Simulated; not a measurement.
## Phonons of HfO2 (P4_2/nmc) against volume

Wanted: Grüneisen parameters and pressure coefficients of the modes of HfO2 (P4_2/nmc).

Calculated with an electronic-structure code; DFT LDA, scalar-relativistic, plane waves, PAW; PAW set soft_1.

## (1) Set-up

Symmetry: P4_2/nmc, No. 137, tetragonal system. Conventional cell: a = 3.558 Å, b = 3.558 Å, c = 5.172 Å, α = 90.00°, β = 90.00°, γ = 90.00°. Nearest to O lie 4 Hf at 2.05 to 2.37 Å. Nearest to Hf lie 8 O at 2.05 to 2.37 Å. Farther neighbours and most contacts between anions are not listed.

## (2) Bringing the structure to rest

Harmonic phonons are second derivatives at a point where the forces vanish, and they are wanted at zero stress, so atoms and cell are relaxed first.

File input.yaml:

```yaml
crystal:
  lattice:
    - [3.55801933, 0.0, 0.0]
    - [0.0, 3.55801933, 0.0]
    - [0.0, 0.0, 5.17186121]
  atoms:
    - { symbol: O, position: [0.0, 0.5, 0.69720788] }
    - { symbol: O, position: [0.5, 0.0, 0.80279212] }
    - { symbol: O, position: [0.5, 0.0, 0.30279212] }
    - { symbol: O, position: [0.0, 0.5, 0.19720788] }
    - { symbol: Hf, position: [0.5, 0.5, 0.5] }
    - { symbol: Hf, position: [0.0, 0.0, 0.0] }
kpoints:
  mp_grid: { grid: [6, 6, 6] }
hamiltonian:
  xc: lda
  pseudopotentials: { kind: paw, paw: { folder: soft_1 }, xc_functional: pbe }
scf:
  occupations: { method: gaussian, width: 0.02 }
output:
  forces: true
  stress: true
  eigenvalues: true
relax:
  adjacent_minimum: "off"
  f_tol: 0.005
  max_steps: 80
  cell: { stress_tol: 0.05 }
```

The run is started by

```console
$ dft run input.yaml --threads 8 --pin off --max-ram 16384MiB --backend cpu --events-out ev --progress --plain --runs-dir out
```

Numbers of over 12 decimals in the logs are rounded to 6 here.

The log of the run:

```text
Engine: dft, aarch64-unknown-linux-gnu
Pseudopotentials: kind: paw
Pseudopotential: O, paw, valence charge 6, recommended cutoff 420 eV (normal), soft_1/O.paw
Pseudopotential: Hf, paw, valence charge 26, recommended cutoff 420 eV (normal), soft_1/Hf.paw
Functional definition: SPW92
  exchange = slater_x
  correlation = pw_c
Crystal: 6 atoms, lattice volume = 65.473 Å³
Basis set: ecut = 420 eV, 1277 PW (Γ)
Bands: 46, of which v1, the nominal top of the filled ones, is band 38 counted from 1 (37 counted from 0)
Symmetry: 16 space group operations
Space group: P42/nmc (ITA 137), of the structure as read, at distance tolerance 4.0e-5 Å
k-points: 40 of 216
Non-local potential: O, projectors of the file, l = 0: 2, l = 1: 2, l = 2: 1
Non-local potential: Hf, projectors of the file, l = 0: 3, l = 1: 2, l = 2: 2, l = 3: 3
PAW form: soft (Blöchl's): semilocal exchange-correlation on the pseudo side does not see the compensation charge
PAW frozen core: O, regenerated for the run's functional, and the local potential with it (the file was generated under x = pbe(κ = 0.804, μ = 0.219515), c = pbe(β = 0.066725))
PAW frozen core: Hf, regenerated for the run's functional, and the local potential with it (the file was generated under x = pbe(κ = 0.804, μ = 0.219515), c = pbe(β = 0.066725))
PAW one-centre angular grid: O, 110 points (default); XC on 64 Gauss nodes
PAW one-centre angular grid: Hf, 590 points (default); XC on 64 Gauss nodes
Initial density: superposition of atomic densities (chi_scale 0.1, normalization cell, long waves kept (reshape's long-wave potential 0.00 eV rms))
Initial wavefunctions: pseudopotential atomic-orbital guess
Functional: x = slater, c = lda
SCF iter   1: F=—  HF=-33188.895974 eV  |F-HF|=—  |Δ(HF+E_count)|=         —  Δρ=9.29e-2  dr2=4.43e0  ethr=3.10e-3  ⟨swp⟩=5.9  Hψ=5858  notcnv=0
preconditioner: auto → Resta (q_TF=auto, 2.797 Å⁻¹)  ε∞=5.1  [insulator: Δε(μ)=3.576 eV  Ē_g=19.302 eV  σ=0.020 eV  W_gap=1.00  n_scr=28 (ndim 8)  ℏωp=38.9 eV  f_vac=0.001  D(μ)=0.00/eV (n_scr^D=0)  ε∞_Penn≈5.1]
SCF iter   2: F=—  HF=-33187.769288 eV  |F-HF|=—  |Δ(HF+E_count)|=    1.13e0  Δρ=4.20e-2  dr2=1.01e0  ethr=3.10e-3  ⟨swp⟩=2.5  Hψ=3800  notcnv=0  defer=148
SCF iter   3: F=—  HF=-33187.434994 eV  |F-HF|=—  |Δ(HF+E_count)|=   3.34e-1  Δρ=2.19e-2  dr2=2.95e-1  ethr=1.33e-3  ⟨swp⟩=2.0  Hψ=2980  notcnv=0  defer=148
SCF iter   4: F=—  HF=-33187.339957 eV  |F-HF|=—  |Δ(HF+E_count)|=   9.50e-2  Δρ=7.56e-3  dr2=2.62e-2  ethr=3.88e-4  ⟨swp⟩=2.7  Hψ=3437  notcnv=0  defer=148
SCF iter   5: F=—  HF=-33187.349411 eV  |F-HF|=—  |Δ(HF+E_count)|=   9.45e-3  Δρ=3.76e-3  dr2=9.05e-3  ethr=3.44e-5  ⟨swp⟩=2.1  Hψ=3074  notcnv=0  defer=147
SCF iter   6: F=—  HF=-33187.344561 eV  |F-HF|=—  |Δ(HF+E_count)|=   4.85e-3  Δρ=7.68e-4  dr2=3.43e-4  ethr=1.19e-5  ⟨swp⟩=2.0  Hψ=3400  notcnv=0  defer=147
SCF iter   7: F=—  HF=-33187.345091 eV  |F-HF|=—  |Δ(HF+E_count)|=   5.29e-4  Δρ=4.54e-4  dr2=1.05e-4  ethr=4.51e-7  ⟨swp⟩=2.0  Hψ=3227  notcnv=0  defer=147
SCF iter   8: F=—  HF=-33187.345092 eV  |F-HF|=—  |Δ(HF+E_count)|=   1.02e-6  Δρ=5.52e-5  dr2=1.39e-6  ethr=1.39e-7  ⟨swp⟩=2.0  Hψ=3197  notcnv=0  defer=147
SCF iter   9: F=—  HF=-33187.345090 eV  |F-HF|=—  |Δ(HF+E_count)|=   2.21e-6  Δρ=6.88e-6  dr2=2.07e-8  ethr=1.32e-10  ⟨swp⟩=11.0  Hψ=10993  notcnv=0
SCF iter  10: F=-33187.345090 eV  HF=-33187.345090 eV  |F-HF|=9.46e-11  |Δ(HF+E_count)|=   9.73e-9  Δρ=6.39e-7  dr2=1.47e-10  ethr=2.72e-11  ⟨swp⟩=3.2  Hψ=7097  notcnv=0
SCF 1 converged in 10 iterations: F = -33187.345090 eV  dr2 = 1.47e-10
  greatest PAW one-centre occupation: 0.999 electrons in one spin orbital (limit 2), on the Hf atom at site 5 (counted from 0), in its partial waves of l = 3
relax step   1: F+E_penalty+E_count = -33187.34508973 eV  Δ(F+E_penalty+E_count) = +0.000e0 eV  max|allowed force component| = 2.169e-2 eV/Å  Δτ_max = 0.0000 Å  P = -4.726 GPa  Ω = 65.473 Å³  (10 SCF iters, dr2 threshold 1.00e-7 eV, accepted)
Crystal: 6 atoms, lattice volume = 63.873 Å³
Basis set: ecut = 420 eV, 1253 PW (Γ)
Initial density: handed on by an earlier stage of this run
Initial wavefunctions: those handed on with the density
iter 1 solved again at ethr=1.04e-5 eV; its pass at ethr=3.10e-3 eV (dr2=7.90e-3 eV) is discarded
SCF iter   1: F=—  HF=-33187.376017 eV  |F-HF|=—  |Δ(HF+E_count)|=         —  Δρ=4.18e-3  dr2=8.50e-3  ethr=1.04e-5  ⟨swp⟩=2.0  Hψ=8462  notcnv=0
preconditioner: auto → Resta (q_TF=auto, 2.808 Å⁻¹)  ε∞=5.6  [insulator: Δε(μ)=4.612 eV  Ē_g=18.329 eV  σ=0.020 eV  W_gap=1.00  n_scr=28 (ndim 8)  ℏωp=39.4 eV  f_vac=0.048  D(μ)=0.00/eV (n_scr^D=0)  ε∞_Penn≈5.6]
SCF iter   2: F=—  HF=-33187.373810 eV  |F-HF|=—  |Δ(HF+E_count)|=   2.21e-3  Δρ=1.62e-3  dr2=1.96e-3  ethr=1.04e-5  ⟨swp⟩=2.0  Hψ=3333  notcnv=0
SCF iter   3: F=—  HF=-33187.373184 eV  |F-HF|=—  |Δ(HF+E_count)|=   6.27e-4  Δρ=7.80e-4  dr2=5.11e-4  ethr=2.58e-6  ⟨swp⟩=1.9  Hψ=1922  notcnv=0
SCF iter   4: F=—  HF=-33187.373011 eV  |F-HF|=—  |Δ(HF+E_count)|=   1.72e-4  Δρ=1.98e-4  dr2=2.67e-5  ethr=6.72e-7  ⟨swp⟩=2.0  Hψ=3280  notcnv=0
SCF iter   5: F=—  HF=-33187.373022 eV  |F-HF|=—  |Δ(HF+E_count)|=   1.05e-5  Δρ=9.13e-5  dr2=3.86e-6  ethr=3.52e-8  ⟨swp⟩=2.0  Hψ=3202  notcnv=0
SCF iter   6: F=—  HF=-33187.373017 eV  |F-HF|=—  |Δ(HF+E_count)|=   4.55e-6  Δρ=2.84e-5  dr2=4.23e-7  ethr=7.89e-10  ⟨swp⟩=7.7  Hψ=9740  notcnv=0
SCF iter   7: F=-33187.373017 eV  HF=-33187.373017 eV  |F-HF|=5.93e-8  |Δ(HF+E_count)|=   1.36e-8  Δρ=1.36e-5  dr2=9.17e-8  ethr=5.57e-10  ⟨swp⟩=5.2  Hψ=6988  notcnv=0
SCF 2 converged in 7 iterations: F = -33187.373017 eV  dr2 = 9.17e-8
relax step   2: F+E_penalty+E_count = -33187.37301733 eV  Δ(F+E_penalty+E_count) = -2.793e-2 eV  max|allowed force component| = 1.136e-1 eV/Å  Δτ_max = 0.0111 Å  P = +1.267 GPa  Ω = 63.873 Å³  energy of the carried Pulay correction = +7.054e-3 eV  (7 SCF iters, dr2 threshold 6.00e-7 eV, accepted)
Crystal: 6 atoms, lattice volume = 64.023 Å³
iter 1 solved again at ethr=3.05e-7 eV; its pass at ethr=3.10e-3 eV (dr2=2.31e-4 eV) is discarded
SCF iter   1: F=—  HF=-33187.374506 eV  |F-HF|=—  |Δ(HF+E_count)|=         —  Δρ=7.52e-4  dr2=1.93e-4  ethr=3.05e-7  ⟨swp⟩=2.2  Hψ=8315  notcnv=0
preconditioner: auto → Resta (q_TF=auto, 2.807 Å⁻¹)  ε∞=5.6  [insulator: Δε(μ)=4.559 eV  Ē_g=18.293 eV  σ=0.020 eV  W_gap=1.00  n_scr=28 (ndim 8)  ℏωp=39.4 eV  f_vac=0.054  D(μ)=0.00/eV (n_scr^D=0)  ε∞_Penn≈5.6]
SCF iter   2: F=—  HF=-33187.374466 eV  |F-HF|=—  |Δ(HF+E_count)|=   4.05e-5  Δρ=4.09e-4  dr2=6.72e-5  ethr=2.54e-7  ⟨swp⟩=2.0  Hψ=3089  notcnv=0
SCF iter   3: F=—  HF=-33187.374449 eV  |F-HF|=—  |Δ(HF+E_count)|=   1.74e-5  Δρ=9.00e-5  dr2=4.69e-6  ethr=8.84e-8  ⟨swp⟩=2.4  Hψ=3171  notcnv=0
SCF iter   4: F=—  HF=-33187.374444 eV  |F-HF|=—  |Δ(HF+E_count)|=   4.51e-6  Δρ=4.25e-5  dr2=8.63e-7  ethr=6.18e-9  ⟨swp⟩=2.1  Hψ=3362  notcnv=0
SCF iter   5: F=-33187.374444 eV  HF=-33187.374444 eV  |F-HF|=3.11e-7  |Δ(HF+E_count)|=   1.78e-7  Δρ=2.14e-5  dr2=2.12e-7  ethr=7.89e-10  ⟨swp⟩=5.7  Hψ=7924  notcnv=0
SCF 3 converged in 5 iterations: F = -33187.374444 eV  dr2 = 2.12e-7
relax step   3: F+E_penalty+E_count = -33187.37444396 eV  Δ(F+E_penalty+E_count) = -1.427e-3 eV  max|allowed force component| = 6.089e-2 eV/Å  Δτ_max = 0.0048 Å  P = +0.424 GPa  Ω = 64.023 Å³  energy of the carried Pulay correction = +6.383e-3 eV  (5 SCF iters, dr2 threshold 6.00e-7 eV, accepted)
[...]
relax step   4: F+E_penalty+E_count = -33187.37590455 eV  Δ(F+E_penalty+E_count) = -1.461e-3 eV  max|allowed force component| = 3.399e-2 eV/Å  Δτ_max = 0.0057 Å  P = -0.100 GPa  Ω = 64.064 Å³  energy of the carried Pulay correction = +6.204e-3 eV  (4 SCF iters, dr2 threshold 6.00e-7 eV, accepted)
[...]
relax step   5: F+E_penalty+E_count = -33187.37736777 eV  Δ(F+E_penalty+E_count) = -1.463e-3 eV  max|allowed force component| = 3.262e-3 eV/Å  Δτ_max = 0.0094 Å  P = -0.098 GPa  Ω = 63.944 Å³  energy of the carried Pulay correction = +6.738e-3 eV  (5 SCF iters, dr2 threshold 4.78e-7 eV, accepted)
[...]
relax step   6: F+E_penalty+E_count = -33187.37755747 eV  Δ(F+E_penalty+E_count) = -1.897e-4 eV  max|allowed force component| = 1.825e-4 eV/Å  Δτ_max = 0.0013 Å  P = +0.001 GPa  Ω = 63.906 Å³  energy of the carried Pulay correction = +6.908e-3 eV  (5 SCF iters, dr2 threshold 2.57e-8 eV, accepted)
[...]
relax step   7: F+E_penalty+E_count = -33187.37144409 eV  Δ(F+E_penalty+E_count) = +6.113e-3 eV  max|allowed force component| = 5.707e-4 eV/Å  Δτ_max = 0.0000 Å  P = -0.151 GPa  Ω = 63.906 Å³  stress off target by 1.87e-1 GPa  SCF on the basis re-selected at this cell (its energy is not comparable with the rows above)  (7 SCF iters)
[...]
relax step   8: F+E_penalty+E_count = -33187.37166244 eV  Δ(F+E_penalty+E_count) = -2.184e-4 eV  max|allowed force component| = 1.602e-5 eV/Å  Δτ_max = 0.0007 Å  P = -0.002 GPa  Ω = 63.862 Å³  energy of the carried Pulay correction = +1.964e-4 eV  (4 SCF iters, dr2 threshold 8.75e-8 eV, accepted)
iter 1 solved again at ethr=2.92e-8 eV; its pass at ethr=3.10e-3 eV (dr2=2.22e-5 eV) is discarded
SCF iter   1: F=—  HF=-33187.371480 eV  |F-HF|=—  |Δ(HF+E_count)|=         —  Δρ=9.43e-6  dr2=2.59e-8  ethr=2.92e-8  ⟨swp⟩=4.6  Hψ=13117  notcnv=0
preconditioner: auto → Resta (q_TF=auto, 2.809 Å⁻¹)  ε∞=5.6  [insulator: Δε(μ)=4.485 eV  Ē_g=18.294 eV  σ=0.020 eV  W_gap=1.00  n_scr=28 (ndim 8)  ℏωp=39.4 eV  f_vac=0.053  D(μ)=0.00/eV (n_scr^D=0)  ε∞_Penn≈5.6]
SCF iter   2: F=—  HF=-33187.371475 eV  |F-HF|=—  |Δ(HF+E_count)|=   4.85e-6  Δρ=5.87e-6  dr2=1.61e-8  ethr=3.41e-11  ⟨swp⟩=3.5  Hψ=4302  notcnv=0
SCF iter   3: F=—  HF=-33187.371475 eV  |F-HF|=—  |Δ(HF+E_count)|=  9.02e-10  Δρ=2.90e-6  dr2=4.74e-9  ethr=2.11e-11  ⟨swp⟩=2.0  Hψ=2456  notcnv=0
SCF iter   4: F=—  HF=-33187.371475 eV  |F-HF|=—  |Δ(HF+E_count)|=  2.91e-11  Δρ=6.81e-7  dr2=2.81e-10  ethr=6.24e-12  ⟨swp⟩=2.1  Hψ=2683  notcnv=0
SCF iter   5: F=-33187.371475 eV  HF=-33187.371475 eV  |F-HF|=2.18e-11  |Δ(HF+E_count)|=  8.73e-11  Δρ=2.00e-7  dr2=3.22e-11  ethr=1.00e-12  ⟨swp⟩=5.2  Hψ=9817  notcnv=0
SCF 9 converged in 5 iterations: F = -33187.371475 eV  dr2 = 3.22e-11
relax step   9: F+E_penalty+E_count = -33187.37147533 eV  Δ(F+E_penalty+E_count) = +1.871e-4 eV  max|allowed force component| = 1.499e-5 eV/Å  Δτ_max = 0.0000 Å  P = -0.004 GPa  Ω = 63.862 Å³  stress off target by 4.73e-3 GPa  SCF on the basis re-selected at this cell (its energy is not comparable with the rows above)  (5 SCF iters)
basis re-selected at this cell: Δ(F+E_penalty+E_count) = +1.871e-4 eV, ΔP = -0.002 GPa vs the last step (what re-selecting the basis moved, of the pressure what is left beyond the Pulay correction that the steps carried, after the strain that the cell walked since its last selection, with what the two solves' SCF thresholds leave and, on support functions, any second-order correction that the steps lacked; it is no m [...]
SCF converged after 5 iterations
Free energy (F): -33187.371475 eV
Harris-Foulkes:  -33187.371475 eV  (|F-HF|=2.18e-11)
Internal energy: -33187.371475 eV  (E = F + TS)
E sigma→0 (E₀):  -33187.371475 eV
Fermi energy:    16.376450 eV
--- Per-component energies (eV) ---
  E_band       = 17.331924
  E_kinetic    = 1488.132062
  E_local      = -13928.941218  (includes V_loc(G=0)·N_el)
  E_nonlocal   = 374.438710
  E_hartree    = 6639.699171
  E_xc         = -811.646962
  E_vxc        = -873.826455  (∫ρ·V_xc dr)
  E_paw        = -15522.738319  (= ΣΔE_a)
  E_vpaw       = -321.872028  (= ΣTr[D̂ρ^β])
  E_aug_tail   = 0.003142  (compensation charges beyond the density's cutoff)
  E_ewald      = -11431.619921
  E_core_change = 5.301862  (= ΣΔE_core)
  E_smearing   = -0.000000  (= −TS)
  E_closure    = -0.000000  (closes the sum)
  Σ components = -33187.371475   (vs F -33187.371475, Δ=0.00e0)
--- Forces (eV/Å), atoms counted from 1 ---
  atom   1  O      0.00000000     0.00000000    -0.00001499
  atom   2  O      0.00000000     0.00000000     0.00001499
  atom   3  O      0.00000000     0.00000000     0.00001499
  atom   4  O      0.00000000     0.00000000    -0.00001499
  atom   5  Hf     0.00000000     0.00000000     0.00000000
  atom   6  Hf     0.00000000     0.00000000    -0.00000000
  max |Σ_I F_I| component: 2.08e-17 eV/Å
--- Stress (GPa, compression-positive) ---
       -0.003827       0.000000       0.000000
        0.000000      -0.003827       0.000000
        0.000000       0.000000      -0.004727
  P = ⅓ Tr σ = -0.0041 GPa (-0.041 kbar)
--- Band table (eV; the first three rows and the last of 40) ---
  k-point 0: bands = [... 34 lower, 13.5834, 13.9896, 14.0000, 14.0000, 18.6189, 18.6694, 19.8081, 20.2484, ... 4 higher]
  k-point 1: bands = [... 34 lower, 13.0505, 13.5780, 14.0196, 14.0196, 18.7568, 18.7773, 19.8260, 20.1175, ... 4 higher]
  k-point 2: bands = [... 34 lower, 13.3797, 13.3797, 14.0572, 14.0572, 19.0059, 19.1847, 19.7840, 19.8403, ... 4 higher]
  k-point 39: bands = [... 34 lower, 12.7040, 12.7040, 14.1339, 14.1339, 20.0031, 20.0031, 20.1863, 20.1863, ... 4 higher]
--- Relaxed structure (7 steps of the walk, 7 accepted, 2 SCFs on fresh bases) ---
  F+E_penalty+E_count = -33187.37147533 eV   max|allowed force component| = 1.499e-5 eV/Å   (the final SCF, on the basis selected at the relaxed cell)
  cell:  # Å, volume = 63.8621 Å³
    - [3.537452, 0, 0.0]
    - [0, 3.537452, 0.0]
    - [0.0, 0.0, 5.103425]
  atoms:
    - { symbol: O, position: [0, 0.5, 0.703596] }
    - { symbol: O, position: [0.5, 0, 0.796404] }
    - { symbol: O, position: [0.5, 0, 0.296404] }
    - { symbol: O, position: [0, 0.5, 0.203596] }
    - { symbol: Hf, position: [0.5, 0.5, 0.500000] }
    - { symbol: Hf, position: [0, 0, 0.0] }
```

Wall time 9.8 s (8 threads of Arm Neoverse V2, shared host); peak memory 0.51 GiB; 67 s of CPU time.

Relaxation path:

| step | energy less that of the first step (eV) | largest force component (eV/Å) | pressure (GPa) | volume (Å³) |
| --- | --- | --- | --- | --- |
| 1 | 0.0000 | 0.0217 | -4.73 | 65.47 |
| 2 | -0.0279 | 0.1136 | 1.27 | 63.87 |
| 3 | -0.0294 | 0.0609 | 0.42 | 64.02 |
| 4 | -0.0308 | 0.0340 | -0.10 | 64.06 |
| 5 | -0.0323 | 0.0033 | -0.10 | 63.94 |
| 6 | -0.0325 | 0.0002 | 0.00 | 63.91 |
| 7* | -0.0264 | 0.0006 | -0.15 | 63.91 |
| 8 | -0.0266 | 0.0000 | 0.00 | 63.86 |
| 9* | -0.0264 | 0.0000 | 0.00 | 63.86 |

Relaxation steps marked * repeat the geometry before them on a plane-wave basis chosen anew for their cell, so energy and pressure can jump there.

Forces are held to the 16 operations that the run works with; a distortion that breaks them can't arise in this run.

| conventional cell, symmetrised | before | after | change |
| --- | --- | --- | --- |
| a (Å) | 3.558 | 3.537 | -0.6 % |
| b (Å) | 3.558 | 3.537 | -0.6 % |
| c (Å) | 5.172 | 5.103 | -1.3 % |
| volume (Å³/atom) | 10.91 | 10.64 | -2.5 % |

The atoms that moved most (Å, as changes of fractional coordinates times the final cell):

| atom | dx | dy | dz | length |
| --- | --- | --- | --- | --- |
| O2 | 0.000 | 0.000 | -0.033 | 0.033 |
| O3 | 0.000 | 0.000 | -0.033 | 0.033 |
| O4 | 0.000 | 0.000 | 0.033 | 0.033 |
| O1 | 0.000 | 0.000 | 0.033 | 0.033 |

Final coordinates:

```cif
data_structure
_symmetry_space_group_name_H-M 'P 1'
_symmetry_Int_Tables_number 1
_cell_length_a 3.5375
_cell_length_b 3.5375
_cell_length_c 5.1034
_cell_angle_alpha 90.000
_cell_angle_beta 90.000
_cell_angle_gamma 90.000
_cell_volume 63.86
loop_
_atom_site_label
_atom_site_type_symbol
_atom_site_fract_x
_atom_site_fract_y
_atom_site_fract_z
_atom_site_occupancy
O1 O 0.00000 0.50000 0.70360 1
O2 O 0.50000 0.00000 0.79640 1
O3 O 0.50000 0.00000 0.29640 1
O4 O 0.00000 0.50000 0.20360 1
Hf5 Hf 0.50000 0.50000 0.50000 1
Hf6 Hf 0.00000 0.00000 0.00000 1
```

A gap read on the k-mesh alone can miss the band edges.

Numbers from this step:

```
pressure          : -0.004127 GPa
gap on the k-mesh : 4.485 eV
volume per atom   : 10.64 Å³
```

In this step the volume went from 10.91 to 10.64 Å³/atom.

## (3) Tight relaxation

Phonons need small forces and stress, so the relaxation is finished with tight tolerances on 8×8×6 k points.

input.yaml, the sections that differ from step 2:

```yaml
crystal:
  lattice:
    - [3.5374523937, 0.0, 0.0]
    - [0.0, 3.5374523937, 0.0]
    - [0.0, 0.0, 5.1034253286]
  atoms:
    - { symbol: O, position: [0.0, 0.5, 0.7035955187] }
    - { symbol: O, position: [0.5, 0.0, 0.7964044813] }
    - { symbol: O, position: [0.5, 0.0, 0.2964044813] }
    - { symbol: O, position: [0.0, 0.5, 0.2035955187] }
    - { symbol: Hf, position: [0.5, 0.5, 0.5] }
    - { symbol: Hf, position: [0.0, 0.0, 0.0] }
kpoints:
  mp_grid: { grid: [8, 8, 6] }
scf:
  occupations: { method: fixed }
relax:
  adjacent_minimum: "off"
  f_tol: 0.001
  max_steps: 60
  cell: { stress_tol: 0.01 }
# hamiltonian, output: as in step 2
```

The log of the run:

```text
[...]
Crystal: 6 atoms, lattice volume = 63.862 Å³
Basis set: ecut = 420 eV, 1253 PW (Γ)
Bands: 46, of which v1, the nominal top of the filled ones, is band 38 counted from 1 (37 counted from 0)
Symmetry: 16 space group operations
[...]
k-points: 60 of 384
[...]
cell:  # Å, volume = 63.8621 Å³
    - [3.5374523937, 0.0, 0.0]
    - [0.0, 3.5374523937, 0.0]
    - [0.0, 0.0, 5.1034253286]
  atoms:
    - { symbol: O, position: [0.0, 0.5, 0.7035955187] }
    - { symbol: O, position: [0.5, 0.0, 0.796404] }
    - { symbol: O, position: [0.5, 0.0, 0.296404] }
    - { symbol: O, position: [0.0, 0.5, 0.2035955187] }
    - { symbol: Hf, position: [0.5, 0.5, 0.5] }
    - { symbol: Hf, position: [0.0, 0.0, 0.0] }
[key lines of the parts left out:]
SCF converged after 5 iterations
Free energy (F): -33187.371524 eV
Fermi energy:    14.133904 eV
P = ⅓ Tr σ = -0.0056 GPa (-0.056 kbar)
```

Wall time 3.8 s (8 threads); peak memory 0.51 GiB.

Little changed from the start: no atom moved by 0.005 Å and no cell edge by 0.1 %.

This step gave:

```yaml
pressure: -0.005615 GPa
```

The largest force component left is 0.056 meV/Å and the pressure is -0.006 GPa, within the tolerances set. The cell now holds 10.64 Å³/atom.

[end of part 1 of 3]

[Logs are printed without paths, hosts, clocks, repeated set-up lines and the standing remarks that a program may print on its own settings, such as how far it seeks lower states.]

[Hosts, paths, dates, database ids (printed as entryN), source tags and the programs' standing remarks are cut or masked in the printed files.]
